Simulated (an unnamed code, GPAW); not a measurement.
# stanene bilayer, AA': converging a work function, part 2 of 2

Aim: the settings at which the work function of stanene bilayer, AA' stops moving.

GPAW 26.7.0 and the unnamed code; unnamed-code plane waves; layer without images along its normal, relaxation of atoms and in-plane cell, with D3(BJ) dispersion (the session's first sound run).

So far, upper work function (eV): 4.49 in steps 3, 6 and 9.

## 10. Scheme Fermi-Dirac, smearing 0.3

Smearing changes the occupations near the Fermi level, and with them the level itself. Smearing helps the SCF of a metal converge, but it blurs occupations at band edges near the Fermi level.

The input, run.py:

```python
import json
import numpy as np
from ase import Atoms
from gpaw import GPAW, PW

slab = Atoms(
    ['Sn', 'Sn', 'Sn', 'Sn'],
    positions=[
        [2.29853, 1.32706, 9.00000],
        [-0.00000, 2.65411, 10.01953],
        [-0.00000, 2.65411, 12.96125],
        [2.29853, 1.32706, 13.98077]],
    cell=[[4.59706, 0.0, 0.0], [-2.29853, 3.98117, 0.0], [0.0, 0.0, 22.9808]],
    pbc=[True, True, False])

slab.calc = GPAW(mode=PW(400), xc='PBE', kpts={'size': (9, 9, 1), 'gamma': True},
                 occupations={'name': 'fermi-dirac', 'width': 0.3}, nbands='200%',
                 convergence={'density': 1e-05}, maxiter=200,
                 poissonsolver={'dipolelayer': 'xy'},
                 symmetry={'tolerance': 1e-3}, txt='slab.txt')
result = {}
energy = slab.get_potential_energy()
fermi = slab.calc.get_fermi_level()
v = slab.calc.get_electrostatic_potential().mean((0, 1)) - fermi
n = slab.calc.get_pseudo_density().mean((0, 1))
L = slab.cell[2, 2]
z = np.arange(len(v)) * L / len(v)
low, high = slab.positions[:, 2].min(), slab.positions[:, 2].max()
below, above = np.interp([low - 6.8, high + 6.8], z, v)
slopes = [np.interp(x, z, np.gradient(v, z)) for x in (low - 6.8, high + 6.8)]
eps = np.array([[slab.calc.get_eigenvalues(k, s) for k in range(len(slab.calc.get_ibz_k_points()))]
                for s in range(slab.calc.get_number_of_spins())]) - fermi
top, bottom = eps[eps < 0].max(), eps[eps > 0].min()
dipole = slab.get_dipole_moment()[2]
print(f'energy {energy:.4f} eV, Fermi level {fermi:.4f} eV, dipole {dipole:.5f} e A')
print(f'potential 6.8 A off the faces, from the Fermi level: lower {below:.4f} eV, upper {above:.4f} eV')
print(f'slope of the potential there: lower {slopes[0]:.5f}, upper {slopes[1]:.5f} eV/A')
print(f'nearest levels on the mesh: {top:.4f} and {bottom:.4f} eV')
print('magnetic moment', round(slab.get_magnetic_moment(), 3))
result.update(energy=energy, fermi=fermi, dipole=dipole, below=below, above=above, slopes=slopes, edges=[top, bottom],
              z=z.tolist(), v=v.tolist(), n=n.tolist(), positions=slab.positions.tolist(),
              forces=slab.get_forces(apply_constraint=False).tolist(), moments=slab.get_magnetic_moments().tolist())
json.dump(result, open('result.json', 'w'))
```

Launch:

```sh
OMP_NUM_THREADS=1 OPENBLAS_NUM_THREADS=1 python run.py
```

This step gave:

```
dipole along the normal                    : -2.59e-4 e·Å
levels nearest the Fermi level on the mesh : -0.01124, 0.03715 eV from the Fermi level
upper work function                        : 4.427 eV
lower work function                        : 4.424 eV
```

The upper face's work function is 4.427 eV, against 4.493 eV in the first plane-wave PBE run at this geometry.

## 11. All levels side by side

The runs compared:

| no. | run | upper work function (eV) | lower work function (eV) |
| --- | --- | --- | --- |
| 1 | pw | 4.493 | 4.490 |
| 2 | cutoff 700 | 4.492 | 4.489 |
| 3 | k mesh 14×14 | 4.489 | 4.486 |
| 4 | scheme Fermi-Dirac, smearing 0.3 | 4.427 | 4.424 |

## 12. Without the dipole layer

The dipole layer is taken out and the cell repeats along the normal.

Edit run.py of step 10 so:

```diff
@@ -13,8 +13,7 @@
     cell=[[4.59706, 0.0, 0.0], [-2.29853, 3.98117, 0.0], [0.0, 0.0, 22.9808]],
-    pbc=[True, True, False])
+    pbc=[True, True, True])
 
 slab.calc = GPAW(mode=PW(400), xc='PBE', kpts={'size': (9, 9, 1), 'gamma': True},
-                 occupations={'name': 'fermi-dirac', 'width': 0.3}, nbands='200%',
+                 occupations={'name': 'fermi-dirac', 'width': 0.05}, nbands='200%',
                  convergence={'density': 1e-05}, maxiter=200,
-                 poissonsolver={'dipolelayer': 'xy'},
                  symmetry={'tolerance': 1e-3}, txt='slab.txt')
```

The run finished with changed settings (dipole = false and pbc_z = true); it serves as a test.

Side by side:

| quantity | this run | sound run | difference |
| --- | --- | --- | --- |
| upper work function (eV) | 4.4916 | 4.4930 | -0.00135 |
| lower work function (eV) | 4.4910 | 4.4896 | 0.00135 |

## 13. Side by side

Results are gathered.

This step: comparison of work functions, dipole (GPAW 26.7.0).

Ladder, by row:

| step | code | work function, upper (eV) | work function, lower (eV) | dipole (e Å) |
| --- | --- | --- | --- | --- |
| pw | GPAW | 4.493 | 4.49 | -2.58e-4 |
| ecut200 | GPAW | 4.502 | 4.499 | -2.58e-4 |
| ecut300 | GPAW | 4.496 | 4.493 | -2.58e-4 |
| ecut700 | GPAW | 4.492 | 4.489 | -2.58e-4 |
| k3 | GPAW | 4.363 | 4.36 | -2.59e-4 |
| k5 | GPAW | 4.578 | 4.574 | -2.58e-4 |
| k14 | GPAW | 4.489 | 4.486 | -2.58e-4 |
| smear | GPAW | 4.427 | 4.424 | -2.59e-4 |
| nodip | GPAW | 4.492 | 4.491 | -2.58e-4 |

## 14. A changed run

One more run, with changed settings.

This step: GPAW, PAW setups; slab in vacuum (GPAW 26.7.0).

Edit run.py of step 12 so:

```diff
@@ -4,2 +4,3 @@
 from gpaw import GPAW, PW
+from gpaw.external import ConstantElectricField
 
@@ -13,3 +14,3 @@
     cell=[[4.59706, 0.0, 0.0], [-2.29853, 3.98117, 0.0], [0.0, 0.0, 22.9808]],
-    pbc=[True, True, True])
+    pbc=[True, True, False])
 
@@ -17,3 +18,5 @@
                  occupations={'name': 'fermi-dirac', 'width': 0.05}, nbands='200%',
-                 convergence={'density': 1e-05}, maxiter=200,
+                 convergence={'density': 1e-05}, maxiter=50,
+                 poissonsolver={'dipolelayer': 'xy'},
+                 external=ConstantElectricField(1.5, [0, 0, 1]),
                  symmetry={'tolerance': 1e-3}, txt='slab.txt')
```

The run finished. A setting was moved off its sound value on purpose, so it serves as a test and not as the result.

The fault put into the input: a field far too strong (field = 1.5).

Side by side:

| quantity | this run | sound run | difference |
| --- | --- | --- | --- |
| dipole along the normal (e·Å) | 1.7309 | -2.585e-4 | 1.73 |

The two runs differ clearly in the dipole along the normal: 1.73 e·Å against -2.6e-4 e·Å.

## 15. What came out

```yaml
work_function_both_faces: 4.49 eV
dipole_along_the_normal: -2.6e-4 e Å
```

In words: With plane waves and PBE the work function is 4.49 eV on the upper face and 4.49 eV on the lower. The other smearing (Fermi-Dirac of 0.3 eV in place of Fermi-Dirac of 0.05) moves the two faces by -0.066 and -0.066 eV on the same mesh; a mesh is converged only for its smearing. Over the sound runs of the table the upper face's work function spans 4.427 (smear) to 4.493 eV (pw). The layers' spacing was relaxed with a D3(BJ) dispersion term, which the later single points do not need. The small printed dipole stands for a step of 2.6 meV from the lower to the upper face, and the probes find 3.3 meV; values this small are near the numerical noise of both. The slab is only 5.0 Å thick between its outer nuclei, so the values belong to this film more than to the surface of the bulk metal. The layer's cell and atoms come from the relaxation; spin-orbit coupling and temperature are left out.

[Logs are printed without paths, hosts, clocks, repeated set-up lines and the standing remarks that a program may print on its own settings, such as how far it seeks lower states.]

[Hosts, paths, dates, database ids (printed as entryN), source tags and the programs' standing remarks are cut or masked in the printed files.]
